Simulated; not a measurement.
# I(V) of W(100) / 4.5 Å / 1 layer V(100) / 5.5 Å / W(100), part 2 of 2

Aim: the current through W(100) / 4.5 Å / 1 layer V(100) / 5.5 Å / W(100) against voltage, with the density solved under bias.

unnamed code; plane-wave DFT, PBE, PAW files; density and current solved under bias between two reservoirs (Landauer), atoms on ideal sites; PAW set soft_1.

So far. Step 2 (With a voltage probe of 50 meV): The biased cycles converged, and the potential of a lead differs from one period to the next by at most 72 meV, more than the few hundredths of an eV wanted.

**3. Coherent transport alone**

The probe is taken away, which leaves coherent transport: elastic scattering and the film's resonances stay, the loss of phase and energy in the film goes, and states bound in the film are filled by rule, by the side they lie on.

File input.yaml:

```yaml
crystal:
  lattice:
    - [3.1648, 0.0, 0.0]
    - [0.0, 3.1648, 0.0]
    - [0.0, 0.0, 68.3072]
  atoms:
    - { symbol: W, position: [0.0, 0.0, 0.1024782161] }
    - { symbol: W, position: [0.5, 0.5, 0.1256441488] }
    - { symbol: W, position: [0.0, 0.0, 0.1488100815] }
    - { symbol: W, position: [0.5, 0.5, 0.1719760142] }
    - { symbol: W, position: [0.0, 0.0, 0.195141947] }
    - { symbol: W, position: [0.5, 0.5, 0.2183078797] }
    - { symbol: W, position: [0.0, 0.0, 0.2414738124] }
    - { symbol: W, position: [0.5, 0.5, 0.2646397452] }
    - { symbol: W, position: [0.0, 0.0, 0.2878056779] }
    - { symbol: W, position: [0.5, 0.5, 0.3109716106] }
    - { symbol: W, position: [0.0, 0.0, 0.3341375433] }
    - { symbol: W, position: [0.5, 0.5, 0.3573034761] }
    - { symbol: W, position: [0.0, 0.0, 0.3804694088] }
    - { symbol: W, position: [0.5, 0.5, 0.4036353415] }
    - { symbol: W, position: [0.0, 0.0, 0.4268012742] }
    - { symbol: V, position: [0.5, 0.5, 0.4926801274] }
    - { symbol: W, position: [0.0, 0.0, 0.5731987258] }
    - { symbol: W, position: [0.5, 0.5, 0.5963646585] }
    - { symbol: W, position: [0.0, 0.0, 0.6195305912] }
    - { symbol: W, position: [0.5, 0.5, 0.6426965239] }
    - { symbol: W, position: [0.0, 0.0, 0.6658624567] }
    - { symbol: W, position: [0.5, 0.5, 0.6890283894] }
    - { symbol: W, position: [0.0, 0.0, 0.7121943221] }
    - { symbol: W, position: [0.5, 0.5, 0.7353602548] }
    - { symbol: W, position: [0.0, 0.0, 0.7585261876] }
    - { symbol: W, position: [0.5, 0.5, 0.7816921203] }
    - { symbol: W, position: [0.0, 0.0, 0.804858053] }
    - { symbol: W, position: [0.5, 0.5, 0.8280239858] }
    - { symbol: W, position: [0.0, 0.0, 0.8511899185] }
    - { symbol: W, position: [0.5, 0.5, 0.8743558512] }
    - { symbol: W, position: [0.0, 0.0, 0.8975217839] }
kpoints:
  mp_grid: { grid: [6, 6, 1] }
hamiltonian:
  xc: pbe
  pseudopotentials: { kind: paw, paw: { folder: soft_1 } }
scf:
  occupations: { method: fermi_dirac, width: 0.1 }
  max_iter: 80
output:
  current_voltage:
    leads: [[6, 8], [22, 24]]
    bias: [0.5]
    kmesh: [12, 12]
    de: 0.036
    electrode_ends: [14, 16]
  write_potential: true
  write_density: true
  volumetric_format: npy
```

Run with:

```
dft run input.yaml --threads 4 --pin off --max-ram 15360MiB --backend cpu --events-out ev --progress --plain --runs-dir out
```

Numbers of over 12 decimals in the logs are rounded to 6 here.

Output:

```text
[...]
Crystal: 31 atoms, lattice volume = 684.162 Å³
Basis set: ecut = 420 eV, 13477 PW (Γ)
Bands: 260, of which v1, the nominal top of the filled ones, is band 217 counted from 1 (216 counted from 0)
Symmetry: 8 space group operations
[...]
k-points: 10 of 36
[...]
SCF iter   1: F=—  HF=-314491.879939 eV  |F-HF|=—  |Δ(HF+E_count)|=         —  Δρ=8.45e-2  dr2=1.59e3  ethr=3.10e-3  ⟨swp⟩=8.6  Hψ=11592  notcnv=0
[...]
SCF iter  21: F=-314475.673597 eV  HF=-314475.673597 eV  |F-HF|=8.67e-9  |Δ(HF+E_count)|=  9.31e-10  Δρ=3.78e-7  dr2=9.59e-9  ethr=2.31e-11  ⟨swp⟩=2.0  Hψ=2843  notcnv=0
SCF 1 converged in 21 iterations: F = -314475.673597 eV  dr2 = 9.59e-9
[...]
bias +0 V, iteration  1: dr2 2.96e-2 eV, mean Fermi level 14.7995 eV
bias +0 V, iteration  2: dr2 1.81e-3 eV, mean Fermi level 14.8010 eV
bias +0 V, iteration  3: dr2 6.62e-4 eV, mean Fermi level 14.8009 eV
bias +0 V, iteration  4: dr2 1.69e-4 eV, mean Fermi level 14.8012 eV
bias +0 V, iteration  5: dr2 2.79e-5 eV, mean Fermi level 14.8014 eV
bias +0 V, iteration  6: dr2 1.20e-6 eV, mean Fermi level 14.8015 eV
bias +0 V, iteration  7: dr2 5.95e-8 eV, mean Fermi level 14.8016 eV
bias +0.5 V, iteration  1: dr2 4.02e2 eV, mean Fermi level 14.7659 eV
bias +0.5 V, iteration  2: dr2 5.70e1 eV, mean Fermi level 14.7793 eV
bias +0.5 V, iteration  3: dr2 1.68e1 eV, mean Fermi level 14.7919 eV
bias +0.5 V, iteration  4: dr2 4.05e-1 eV, mean Fermi level 14.7983 eV
bias +0.5 V, iteration  5: dr2 1.68e-2 eV, mean Fermi level 14.7995 eV
bias +0.5 V, iteration  6: dr2 7.88e-3 eV, mean Fermi level 14.7989 eV
bias +0.5 V, iteration  7: dr2 2.80e-3 eV, mean Fermi level 14.7993 eV
bias +0.5 V, iteration  8: dr2 9.90e-5 eV, mean Fermi level 14.7999 eV
bias +0.5 V, iteration  9: dr2 8.26e-5 eV, mean Fermi level 14.7998 eV
bias +0.5 V, iteration 10: dr2 2.29e-6 eV, mean Fermi level 14.7999 eV
bias +0.5 V, iteration 11: dr2 2.57e-7 eV, mean Fermi level 14.7999 eV
bias +0.5 V, iteration 12: dr2 2.10e-7 eV, mean Fermi level 14.7999 eV
bias +0.5 V, iteration 13: dr2 5.07e-8 eV, mean Fermi level 14.7999 eV
transmission: 101 of 1008 steps passed
transmission: 203 of 1008 steps passed
[...]
transmission: 1036 of 1036 steps passed
[...]
SCF converged after 21 iterations
Free energy (F): -314475.673597 eV
[...]
Internal energy: -314474.822781 eV  (E = F + TS)
E sigma→0 (E₀):  -314475.248189 eV
Entropy (-TS):   -0.850817 eV (-27.446 meV/atom)
Fermi energy:    14.801483 eV
[...]
--- Band table (eV; the first three rows and the last of 10) ---
  k-point 0: bands = [... 213 lower, 14.3502, 14.4955, 14.4972, 14.5070, 14.5082, 14.5385, 14.5385, 14.5400, ... 39 higher]
  k-point 1: bands = [... 213 lower, 14.7499, 14.9040, 14.9052, 14.9234, 14.9242, 14.9249, 14.9253, 15.0220, ... 39 higher]
  k-point 2: bands = [... 213 lower, 14.5150, 14.5151, 14.5313, 14.7497, 14.7996, 14.8004, 14.9640, 14.9657, ... 39 higher]
  k-point 9: bands = [... 213 lower, 15.3517, 16.4870, 16.7041, 16.7050, 16.7135, 16.7325, 16.9403, 16.9403, ... 39 higher]
--- Current–voltage curve ---
[...]
electrodes : end at 29.15 and 39.15 Å
  density    : 380 bands, filled at a thermal energy of 1.000e-1 eV; current at 300 K
[...]
At 0 V the conductance is 5.5156e-6 S, 5.5068e13 S/m².
  At 0.5 V, more electrons lie in bound states, which couple to no lead and are filled by their side, than have moved since 0 V: before a thin film that holds them the field can be low. See output.current_voltage.electrode_ends.
```

Run time: 12 min. Hardware: 4 threads of Intel Xeon Platinum 8259CL at 2.50GHz (Skylake/Cascade Lake), shared host; peak memory 5.9 GiB.

This step gave:

```
conductance at 0 V                        : 5.51e13 S/m²
conductance at 0 V per cell               : 0.07119 G₀
current at 0.5 V                          : 1.59e-6 A
voltage drop at 0.5 V                     : 0.4824 V
I/V at the lowest positive bias, per cell : 0.04094 G₀
```

Cell area 10.016 Å². Table of current through one cell, I by bias:

```
bias (V)  current through one cell, I (μA)
   0.000                                 0
   0.500                              1.59
```

Curves for up to five of the biases; the window between the two Fermi levels is ±V/2. The transmission per spin, zone mean by energy, zero at the mean Fermi level; read off at these points:

```
energy (eV)     0 V    0.5 V
     -0.540       -  0.00723
     -0.504       -  0.00551
     -0.468       -  0.00457
     -0.432       -   0.0285
     -0.396       -  0.00402
     -0.360       -   0.0108
     -0.324       -   0.0270
     -0.288  0.0206   0.0258
     -0.252  0.0153   0.0192
     -0.216  0.0117   0.0441
     -0.180  0.0164   0.0241
     -0.144  0.0264   0.0402
     -0.108  0.0756  0.00896
     -0.072  0.0563  0.00934
     -0.036  0.0685   0.0268
      0.000  0.0568   0.0743
      0.036  0.0824   0.0389
      0.072   0.106   0.0530
      0.108  0.0598   0.0734
      0.144  0.0542   0.0664
      0.180  0.0690   0.0586
      0.216  0.0662   0.0510
      0.252  0.0996   0.0535
      0.288  0.0568   0.0552
      0.324       -   0.0588
      0.360       -    0.100
      0.396       -   0.0689
      0.432       -   0.0655
      0.468       -   0.0566
      0.504       -   0.0727
      0.540       -   0.0584
```

Table of open channels of the leads at 0 V, zone mean by energy, zero at the Fermi level:

| energy (eV) | channels left | channels right |
| --- | --- | --- |
| -0.288 | 1.15 | 1.15 |
| -0.252 | 1.26 | 1.26 |
| -0.216 | 1.24 | 1.24 |
| -0.180 | 1.24 | 1.24 |
| -0.144 | 1.15 | 1.15 |
| -0.108 | 1.18 | 1.18 |
| -0.072 | 1.24 | 1.24 |
| -0.036 | 1.26 | 1.26 |
| 0.000 | 1.26 | 1.26 |
| 0.036 | 1.35 | 1.35 |
| 0.072 | 1.40 | 1.40 |
| 0.108 | 1.43 | 1.43 |
| 0.144 | 1.43 | 1.43 |
| 0.180 | 1.43 | 1.43 |
| 0.216 | 1.49 | 1.49 |
| 0.252 | 1.60 | 1.60 |
| 0.288 | 1.26 | 1.43 |

Hartree potential energy less that at 0 V, planar mean, 0.5 V against z:

| z (Å) | Hartree potential energy less that at 0 V, planar mean, 0.5 V (eV) |
| --- | --- |
| 2.5 | 0.126 |
| 5.0 | 0.238 |
| 7.5 | 0.248 |
| 10.0 | 0.249 |
| 12.5 | 0.248 |
| 15.0 | 0.247 |
| 17.5 | 0.246 |
| 20.0 | 0.245 |
| 22.5 | 0.244 |
| 25.0 | 0.239 |
| 27.5 | 0.219 |
| 30.0 | 0.202 |
| 32.5 | 0.135 |
| 35.0 | -0.0163 |
| 37.5 | -0.229 |
| 40.0 | -0.243 |
| 42.5 | -0.239 |
| 45.0 | -0.236 |
| 47.5 | -0.237 |
| 50.0 | -0.241 |
| 52.5 | -0.247 |
| 55.0 | -0.250 |
| 57.5 | -0.252 |
| 60.0 | -0.253 |
| 62.5 | -0.254 |
| 65.0 | -0.167 |
| 67.5 | -0.0414 |

The conductance at 0 V is 5.5e13 S/m², 20 % under the 6.8e13 S/m² of the last finished run.

**4. Results**

| Property | Result |
| --- | --- |
| conductance at 0 V, with the probe | 6.8e13 S/m² |
| current density at 0.5 V, with the probe | 2.93e13 A/m² |
| voltage drop at 0.5 V, with the probe | 0.465 V |

In words: With the voltage probe the junction passes 2.9e13 A/m² at 0.5 V and has a conductance of 6.8e13 S/m² at 0 V. With 0.089 G0 per surface cell the junction lies between tunnelling and contact. 93.1 % of the bias falls between the cuts in the two leads at 0.5 V, the rest at the reservoirs. The leads' potential fails to repeat by up to 72 meV, more than the few hundredths of an eV wanted. On every other k-point the current with the probe differs by up to 53 % (at 0.5 V), so these currents give the order of magnitude alone. On every other k-point the current without the probe differs by up to 63 % (at 0.5 V), so these currents give the order of magnitude alone. With the voltage probe the current at 0.5 V is 1.85 times that of coherent transport alone; a probe lets electrons enter the film and leave at another wavevector and energy, and it also changes the film's filling under bias. Spin-orbit coupling is left out, which matters for W. V(100) is stretched by 4.6 % in plane to fit W(100).

[Logs are printed without paths, hosts, clocks, repeated set-up lines and the standing remarks that a program may print on its own settings, such as how far it seeks lower states.]

[Hosts, paths, dates, database ids (printed as entryN), source tags and the programs' standing remarks are cut or masked in the printed files.]
